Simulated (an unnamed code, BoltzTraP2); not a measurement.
# Band extrema and thermoelectric coefficients of K3SeCl (invented, antiperovskite type), part 2 of 3

Wanted: the gap, valleys, effective masses and constant-relaxation-time transport of K3SeCl (invented, antiperovskite type).

unnamed code; DFT PBE, scalar-relativistic, plane waves, PAW.

So far, gap on the ground-state mesh (eV): step 2 (a first look on a coarse mesh) 1.72; step 3 (relaxing cell and atoms, smearing width 0.02 eV) 1.83; step 4 (relaxing cell and atoms, k-mesh 6×6×6, smearing width 0.02 eV) 1.83. The relaxed cell has a = 6.194 Å (conventional setting).

### Step 5. Tight relaxation

The runs that follow take small differences, which need a base closer to rest than an ordinary relaxation gives.

input.yaml

```yaml
crystal:
  lattice:
    - [6.1942326876, 0.0, 0.0]
    - [0.0, 6.1942326876, 0.0]
    - [0.0, 0.0, 6.1942326876]
  atoms:
    - { symbol: Cl, position: [0.0, 0.0, 0.0] }
    - { symbol: Se, position: [0.5, 0.5, 0.5] }
    - { symbol: K, position: [0.5, 0.5, 0.0] }
    - { symbol: K, position: [0.5, 0.0, 0.5] }
    - { symbol: K, position: [0.0, 0.5, 0.5] }
kpoints:
  mp_grid: { grid: [6, 6, 6] }
hamiltonian:
  xc: pbe
scf:
  occupations: { method: fixed }
output:
  forces: true
  stress: true
  eigenvalues: true
  write_density: true
  write_potential: true
  elf: true
  volumetric_format: npy
relax:
  adjacent_minimum: "off"
  f_tol: 0.001
  max_steps: 60
  cell: { stress_tol: 0.01 }
```

On the command line:

```
$ dft run input.yaml --threads 4 --pin off --max-ram 9216MiB --backend cpu --events-out ev --progress --plain --runs-dir out
```

Numbers of over 12 decimals in the logs are rounded to 6 here.

The program printed:

```text
[...]
Crystal: 5 atoms, lattice volume = 237.664 Å³
Basis set: ecut = 420 eV, 4697 PW (Γ), exchange–correlation on 90×90×90 points (8 copies of the dense FFT grid, shifted against one another)
Bands: 30, of which v1, the nominal top of the filled ones, is band 25 counted from 1 (24 counted from 0)
Symmetry: 48 space group operations
[...]
k-points: 20 of 216
[...]
SCF iter   1: F=—  HF=-11168.036475 eV  |F-HF|=—  |Δ(HF+E_count)|=         —  Δρ=8.46e-4  dr2=3.67e-3  ethr=1.77e-3  ⟨swp⟩=5.0  Hψ=2374  notcnv=0  defer=48
[...]
SCF iter   6: F=-11168.035455 eV  HF=-11168.035455 eV  |F-HF|=2.23e-7  |Δ(HF+E_count)|=   2.98e-6  Δρ=5.68e-6  dr2=9.24e-8  ethr=2.00e-10  ⟨swp⟩=12.7  Hψ=4825  notcnv=0
SCF 1 converged in 6 iterations: F = -11168.035455 eV  dr2 = 9.24e-8
[...]
relax step   1: F+E_penalty+E_count = -11168.03545489 eV  Δ(F+E_penalty+E_count) = +0.000e0 eV  max|allowed force component| = 3.065e-29 eV/Å  Δτ_max = 0.0000 Å  P = -0.019 GPa  Ω = 237.664 Å³  (6 SCF iters, dr2 threshold 1.00e-7 eV, accepted)
Crystal: 5 atoms, lattice volume = 237.540 Å³
[...]
SCF iter   5: F=-11168.035468 eV  HF=-11168.035468 eV  |F-HF|=7.64e-11  |Δ(HF+E_count)|=  8.62e-10  Δρ=4.41e-7  dr2=6.58e-10  ethr=1.72e-12  ⟨swp⟩=8.8  Hψ=3494  notcnv=0
SCF 2 converged in 5 iterations: F = -11168.035468 eV  dr2 = 6.58e-10
relax step   2: F+E_penalty+E_count = -11168.03546812 eV  Δ(F+E_penalty+E_count) = -1.323e-5 eV  max|allowed force component| = 4.654e-30 eV/Å  Δτ_max = 0.0000 Å  P = -0.013 GPa  Ω = 237.540 Å³  energy of the carried Pulay correction = +1.111e-6 eV  (5 SCF iters, dr2 threshold 8.58e-10 eV, accepted)
Crystal: 5 atoms, lattice volume = 237.261 Å³
[...]
SCF iter   6: F=-11168.035482 eV  HF=-11168.035482 eV  |F-HF|=4.62e-10  |Δ(HF+E_count)|=   2.01e-9  Δρ=2.28e-7  dr2=1.84e-10  ethr=1.00e-12  ⟨swp⟩=7.6  Hψ=3661  notcnv=0
SCF 3 converged in 6 iterations: F = -11168.035482 eV  dr2 = 1.84e-10
relax step   3: F+E_penalty+E_count = -11168.03548203 eV  Δ(F+E_penalty+E_count) = -1.391e-5 eV  max|allowed force component| = 7.382e-30 eV/Å  Δτ_max = 0.0000 Å  P = -0.000 GPa  Ω = 237.261 Å³  energy of the carried Pulay correction = +3.603e-6 eV  (6 SCF iters, dr2 threshold 4.11e-10 eV, accepted)
[...]
SCF iter   5: F=-11168.035480 eV  HF=-11168.035480 eV  |F-HF|=7.28e-12  |Δ(HF+E_count)|=  7.46e-11  Δρ=1.71e-8  dr2=1.21e-12  ethr=1.00e-12  ⟨swp⟩=10.8  Hψ=3717  notcnv=0
SCF 4 converged in 5 iterations: F = -11168.035480 eV  dr2 = 1.21e-12
relax step   4: F+E_penalty+E_count = -11168.03547988 eV  Δ(F+E_penalty+E_count) = +2.153e-6 eV  max|allowed force component| = 6.732e-30 eV/Å  Δτ_max = 0.0000 Å  P = -0.000 GPa  Ω = 237.261 Å³  stress off target by 3.40e-4 GPa  SCF on the basis re-selected at this cell (its energy is not comparable with the rows above)  (5 SCF iters)
[...]
SCF converged after 5 iterations
Free energy (F): -11168.035480 eV
[...]
Internal energy: -11168.035480 eV  (E = F + TS)
E sigma→0 (E₀):  -11168.035480 eV
Fermi energy:    1.152036 eV
[...]
--- Stress (GPa, compression-positive) ---
       -0.000340       0.000000      -0.000000
        0.000000      -0.000340       0.000000
       -0.000000       0.000000      -0.000340
  P = ⅓ Tr σ = -0.0003 GPa (-0.003 kbar)
--- Band table (eV; the first three rows and the last of 20) ---
  k-point 0: bands = [... 21 lower, -0.3028, 1.1520, 1.1520, 1.1520, 2.9820, 5.2959, 5.2959, 5.9966, ... 1 higher]
  k-point 1: bands = [... 21 lower, -0.3016, 0.9487, 1.1333, 1.1333, 3.2091, 5.3194, 5.4259, 6.0542, ... 1 higher]
  k-point 2: bands = [... 21 lower, -0.2990, 0.6045, 1.0966, 1.0966, 3.7484, 5.0763, 5.7800, 6.1926, ... 1 higher]
  k-point 19: bands = [... 21 lower, -0.3541, 0.3898, 0.3898, 0.3898, 5.8375, 5.9108, 5.9108, 5.9108, ... 1 higher]
--- Relaxed structure (3 steps of the walk, 3 accepted, 1 SCFs on fresh bases) ---
[...]
cell:  # Å, volume = 237.2614 Å³
    - [6.190737, 0, 0]
    - [0, 6.190737, 0]
    - [0, 0, 6.190737]
  atoms:
    - { symbol: Cl, position: [0, 0, 0] }
    - { symbol: Se, position: [0.5, 0.5, 0.5] }
    - { symbol: K, position: [0.5, 0.5, 0] }
    - { symbol: K, position: [0.5, 0, 0.5] }
    - { symbol: K, position: [0, 0.5, 0.5] }
```

It took 6.7 s on 4 threads of Intel Xeon Platinum 8488C (Sapphire Rapids), shared host; peak memory 0.65 GiB.

Little changed from the start: no atom moved by 0.005 Å and no cell edge by 0.1 %.

Numbers from this step:

```yaml
pressure: -3.40e-4 GPa
volume_per_atom: 47.45 Å³
```

Valence density in the ac plane at fractional y = 0.500, with atoms of Se and K within 0.2 Å of it. It is the smooth field of the valence electrons, not physical close to the nuclei.

Ten steps, logarithmic in the rise over the least value, from '0' (0 e/Å³) to '9' (27 e/Å³), each cell a mean:
```
00000035554100000
00000013442100000
00000001211000000
00000000000000000
00000001110000000
21000012221100011
43200123543100124
55310136984210145
65310137995210245
54200125763210135
32100112332100013
00000011111000000
00000000000000000
00000000110000000
00000012332000000
00000024553100000
00000035654200000
```
Columns run along a (6.2 Å), rows up along c (6.2 Å). Atoms in or near the plane, at fractional coordinates: Se at (0.50, 0.50), K at (0.50, 0.00), K at (0.00, 0.50).

ELF in the ac plane at fractional y = 0.500, with atoms of Se and K within 0.2 Å of it. It is the smooth field of the valence electrons, not physical close to the nuclei.

Ten even steps from '_' (0.00) to '@' (0.87), each cell a mean:
```
__________++@@@@%%@@@@%%::________
__________::**@@@@@@%%==__________
____________..==++++--..__________
________..................________
--..____::++************==..____::
%%**::__--##%%@@@@@@@@%%**....==%%
@@@@**..::%%@@%%%%%%@@@@**..--%%@@
%%@@%%::::%%@@##--==%%@@**..++@@@@
##@@%%::::%%@@**::--%%@@**..++@@%%
@@@@##..::%%@@%%**##%%@@**..==@@@@
@@%%==__--%%@@@@@@@@@@%%**....**@@
**==..__--##%%%%%%%%%%##++..__::++
..______..----::::::::--::..______
______________..::::..____________
__________..==##%%%%**::__________
__________==%%@@@@@@@@**..________
________..**@@@@##%%@@%%--________
```
Columns run along a (6.2 Å), rows up along c (6.2 Å). Atoms in or near the plane, at fractional coordinates: Se at (0.50, 0.50), K at (0.50, 0.00), K at (0.00, 0.50).

Electrostatic potential energy in the ac plane at fractional y = 0.500, with atoms of Se and K within 0.2 Å of it. With pseudopotentials it is smooth inside the atoms' cores, unlike the true potential.

Ten even steps from '_' (-44 eV) to '@' (5 eV), each cell a mean:
```
@@@@@@@@@@%%**..____--##@@@@@@@@@@
@@@@@@@@@@@@%%++----**%%@@@@@@@@@@
@@@@@@@@@@@@@@%%##%%%%@@@@@@@@@@@@
@@@@@@@@@@@@@@@@@@@@@@@@@@@@@@@@@@
@@@@@@@@@@@@@@@@@@@@@@@@@@@@@@@@@@
##%%@@@@@@@@@@%%##%%@@@@@@@@@@%%##
::==##@@@@@@%%++++++**@@@@@@%%**--
__..**%%@@@@****####++%%@@@@%%--__
____++%%@@@@****%%##++##@@@@##--__
..--##@@@@@@##******++%%@@@@%%++..
++##%%@@@@@@@@##****%%@@@@@@@@%%**
%%%%@@@@@@@@@@@@@@@@@@@@@@@@@@@@%%
@@@@@@@@@@@@@@@@@@@@@@@@@@@@@@@@@@
@@@@@@@@@@@@@@@@%%%%@@@@@@@@@@@@@@
@@@@@@@@@@@@%%##++**##@@@@@@@@@@@@
@@@@@@@@@@%%##--__..==%%@@@@@@@@@@
@@@@@@@@@@%%++..____::##@@@@@@@@@@
```
Columns run along a (6.2 Å; values clipped at the 3rd and 97th percentile), rows up along c (6.2 Å). Atoms in or near the plane, at fractional coordinates: Se at (0.50, 0.50), K at (0.50, 0.00), K at (0.00, 0.50).

### Step 6. Bands over the whole zone

Transport needs the bands over the whole zone. They are solved at fixed density on 8×8×8 points, with empty bands.

input.yaml

```yaml
crystal:
  lattice:
    - [6.1907372348, 0.0, 0.0]
    - [0.0, 6.1907372348, 0.0]
    - [0.0, 0.0, 6.1907372348]
  atoms:
    - { symbol: Cl, position: [0.0, 0.0, 0.0] }
    - { symbol: Se, position: [0.5, 0.5, 0.5] }
    - { symbol: K, position: [0.5, 0.5, 0.0] }
    - { symbol: K, position: [0.5, 0.0, 0.5] }
    - { symbol: K, position: [0.0, 0.5, 0.5] }
kpoints:
  mp_grid: { grid: [6, 6, 6] }
  band_path:
    path:
      - [[0.0, 0.0, 0.0], [0.0, 0.5, 0.0], [0.5, 0.5, 0.0], [0.0, 0.0, 0.0], [0.5, 0.5, 0.5], [0.0, 0.5, 0.0]]
      - [[0.5, 0.5, 0.5], [0.5, 0.5, 0.0]]
    npoints: 8
hamiltonian:
  xc: pbe
scf:
  occupations: { method: gaussian, width: 0.01 }
  n_extra_bands: 11
output:
  eigenvalues: true
  boltztrap: { nscf_kmesh: [8, 8, 8] }
checkpoint:
  read: start.run
  write: ck
  compress: false
  write_wavefunctions: false
  write_every: 100000
```

The program printed:

```text
Warning: checkpoint.read: basis.xc_grid differs: saved 2, current 1 (points along each axis for each point of the dense box; where the key is left out runs that use forces, runs that use the stress, dielectric runs by a finite field, finite-displacement phonons, runs of phonons.displacement_patterns under a GGA or a meta-GGA, phonons by method: dfpt, dielectric runs by the response, runs on support functions, runs on [...]
[...]
Crystal: 5 atoms, lattice volume = 237.261 Å³
Basis set: ecut = 420 eV, 4697 PW (Γ)
Bands: 36, of which v1, the nominal top of the filled ones, is band 25 counted from 1 (24 counted from 0)
Symmetry: 48 space group operations
[...]
k-points: 20 of 216
[...]
SCF iter   2: F=-11168.035587 eV  HF=-11168.035587 eV  |F-HF|=4.30e-9  |Δ(HF+E_count)|=   1.23e-6  Δρ=6.48e-7  dr2=4.75e-10  ethr=3.33e-12  ⟨swp⟩=6.2  Hψ=2663  notcnv=0
SCF 1 converged in 2 iterations: F = -11168.035587 eV  dr2 = 4.75e-10
[...]
NSCF: frozen V_eff on 50 k-points
[...]
SCF converged after 2 iterations
Free energy (F): -11168.035587 eV
[...]
Internal energy: -11168.035587 eV  (E = F + TS)
E sigma→0 (E₀):  -11168.035587 eV
Fermi energy:    2.066938 eV
[...]
--- Band table (eV; the first three rows and the last of 20) ---
  k-point 0: bands = [... 21 lower, -0.3028, 1.1521, 1.1521, 1.1521, 2.9818, 5.2955, 5.2955, 5.9966, ... 7 higher]
  k-point 1: bands = [... 21 lower, -0.3015, 0.9487, 1.1333, 1.1333, 3.2089, 5.3190, 5.4255, 6.0542, ... 7 higher]
  k-point 2: bands = [... 21 lower, -0.2990, 0.6045, 1.0966, 1.0966, 3.7481, 5.0760, 5.7796, 6.1926, ... 7 higher]
  k-point 19: bands = [... 21 lower, -0.3541, 0.3898, 0.3898, 0.3898, 5.8375, 5.9104, 5.9104, 5.9104, ... 7 higher]
```

Run time: 4.3 s. Hardware: 4 threads; peak memory 0.64 GiB.

This step gave:

| Property | Result |
| --- | --- |
| free energy | -11168.0356 eV |

Electronic bands along the path, in eV, zero at the Fermi level of the run; v1 is the highest filled band, c1 the lowest empty one:

| point | v4 | v3 | v2 | v1 | c1 | c2 | c3 | c4 |
| --- | --- | --- | --- | --- | --- | --- | --- | --- |
| Γ | -2.37 | -0.92 | -0.92 | -0.92 | 0.92 | 3.23 | 3.23 | 3.93 |
| halfway | -2.37 | -1.30 | -0.95 | -0.95 | 1.39 | 3.19 | 3.51 | 4.05 |
| X | -2.37 | -1.61 | -0.99 | -0.99 | 2.36 | 2.38 | 4.01 | 4.21 |
| halfway | -2.37 | -1.58 | -1.30 | -1.01 | 2.56 | 2.67 | 3.78 | 4.23 |
| M | -2.37 | -1.56 | -1.56 | -1.04 | 2.85 | 3.27 | 3.53 | 3.53 |
| halfway | -2.37 | -1.33 | -1.27 | -0.98 | 1.76 | 3.42 | 3.44 | 4.08 |
| Γ | -2.37 | -0.92 | -0.92 | -0.92 | 0.92 | 3.23 | 3.23 | 3.93 |
| halfway | -2.41 | -1.33 | -1.31 | -1.31 | 2.10 | 3.61 | 3.61 | 3.87 |
| R | -2.42 | -1.68 | -1.68 | -1.68 | 3.77 | 3.84 | 3.84 | 3.84 |
| halfway | -2.39 | -1.60 | -1.35 | -1.32 | 2.77 | 2.99 | 3.83 | 4.10 |
| X | -2.37 | -1.61 | -0.99 | -0.99 | 2.36 | 2.38 | 4.01 | 4.21 |
| jump to R | -2.42 | -1.68 | -1.68 | -1.68 | 3.77 | 3.84 | 3.84 | 3.84 |
| halfway | -2.39 | -1.62 | -1.62 | -1.38 | 3.12 | 3.62 | 3.62 | 3.64 |
| M | -2.37 | -1.56 | -1.56 | -1.04 | 2.85 | 3.27 | 3.53 | 3.53 |

The path shows a direct gap of 1.83 eV (valence top at Γ, conduction bottom at Γ).

### Step 7. Effective masses

Central differences along 13 directions give the curvature at each extremum. Two step lengths are used, which the caption names.

input.yaml, the sections that differ from step 6:

```yaml
kpoints:
  mp_grid: { grid: [6, 6, 6] }
output:
  eigenvalues: true
  eigenstates:
    kpoints:
      - [0.0, 0.0, 0.0]
      - [0.007882291, 0.0, 0.0]
      - [0.0, 0.007882291, 0.0]
      - [0.0, 0.0, 0.007882291]
      - [0.005573622, 0.005573622, 0.0]
      - [0.005573622, -0.005573622, 0.0]
      - [0.005573622, 0.0, 0.005573622]
      - [0.005573622, 0.0, -0.005573622]
      [... 98 more points cut here ...]
# crystal, hamiltonian, scf, checkpoint: as in step 6
```

The program printed:

```text
[...]
Crystal: 5 atoms, lattice volume = 237.261 Å³
Basis set: ecut = 420 eV, 4697 PW (Γ)
Bands: 36, of which v1, the nominal top of the filled ones, is band 25 counted from 1 (24 counted from 0)
Symmetry: 48 space group operations
[...]
k-points: 20 of 216
[...]
SCF iter   2: F=-11168.035587 eV  HF=-11168.035587 eV  |F-HF|=4.30e-9  |Δ(HF+E_count)|=   1.23e-6  Δρ=6.48e-7  dr2=4.75e-10  ethr=3.33e-12  ⟨swp⟩=6.2  Hψ=2663  notcnv=0
SCF 1 converged in 2 iterations: F = -11168.035587 eV  dr2 = 4.75e-10
[...]
SCF converged after 2 iterations
Free energy (F): -11168.035587 eV
[...]
Internal energy: -11168.035587 eV  (E = F + TS)
E sigma→0 (E₀):  -11168.035587 eV
Fermi energy:    2.066938 eV
[...]
--- Band table (eV; the first three rows and the last of 20) ---
  k-point 0: bands = [... 21 lower, -0.3028, 1.1521, 1.1521, 1.1521, 2.9818, 5.2955, 5.2955, 5.9966, ... 7 higher]
  k-point 1: bands = [... 21 lower, -0.3015, 0.9487, 1.1333, 1.1333, 3.2089, 5.3190, 5.4255, 6.0542, ... 7 higher]
  k-point 2: bands = [... 21 lower, -0.2990, 0.6045, 1.0966, 1.0966, 3.7481, 5.0760, 5.7796, 6.1926, ... 7 higher]
  k-point 19: bands = [... 21 lower, -0.3541, 0.3898, 0.3898, 0.3898, 5.8375, 5.9104, 5.9104, 5.9104, ... 7 higher]
```

Wall time 6.7 s (4 threads); peak memory 0.81 GiB.

This step gave:

```
gap                             : 1.830 eV
least direct gap at the extrema : 1.830 eV
```

Principal masses from central differences at 0.008 and 0.03 1/Å; none where several bands meet, where no mass tensor could be fitted or where the gap at the point is too small for a parabola. Band extrema:

| band | point | k1 | k2 | k3 | valleys in the zone | degeneracy | E - E_VBM (eV) | direct gap there (eV) | m1 (m_e) | m2 (m_e) | m3 (m_e) | DOS mass of one valley (m_e) | conductivity mass (m_e) | non-parabolicity (1/eV) |
| --- | --- | --- | --- | --- | --- | --- | --- | --- | --- | --- | --- | --- | --- | --- |
| conduction | Γ | 0 | 0 | 0 | 1 | 1 | 1.83 | 1.83 | 0.435 | 0.435 | 0.435 | 0.435 | 0.435 | - |
| valence | Γ | 0 | 0 | 0 | 1 | 3 | 0 | 1.83 | - | - | - | - | - | - |

Cartesian directions of the cell. Directional masses, by row:

| band | point | branch from the edge | offset from the edge (eV) | m along 100 (m_e) | m along 010 (m_e) | m along 001 (m_e) | m along 110 (m_e) | m along 101 (m_e) | m along 011 (m_e) | m along 111 (m_e) |
| --- | --- | --- | --- | --- | --- | --- | --- | --- | --- | --- |
| conduction | Γ | 1 | 0 | 0.436 | 0.436 | 0.436 | 0.435 | 0.435 | 0.435 | 0.435 |
| valence | Γ | 1 | 0 | 5.3 | 5.3 | 5.3 | 5.29 | 5.29 | 5.29 | 1.41 |
| valence | Γ | 2 | 0 | 5.3 | 5.3 | 5.3 | 1.03 | 1.03 | 1.03 | 1.41 |
| valence | Γ | 3 | 0 | 0.454 | 0.454 | 0.454 | 0.707 | 0.707 | 0.707 | 0.866 |

Band alignment, in eV, zero at the valence-band maximum:

|  | energy (eV) |
| --- | --- |
| conduction Γ | 1.83 |
| valence Γ | 0.00 |
| valence Γ | 0.00 |
| valence Γ | 0.00 |

The refined gap is 1.830 eV, within a few meV of the value on the ground-state mesh. The valence top is threefold here, which spin–orbit coupling would split.

[end of part 2 of 3]

[Launcher and loader lines and one remark on files are left out of these logs.]

[Logs are printed without paths, hosts, clocks, repeated set-up lines and the standing remarks that a program may print on its own settings, such as how far it seeks lower states.]

[Hosts, paths, dates, database ids (printed as entryN), source tags and the programs' standing remarks are cut or masked in the printed files.]
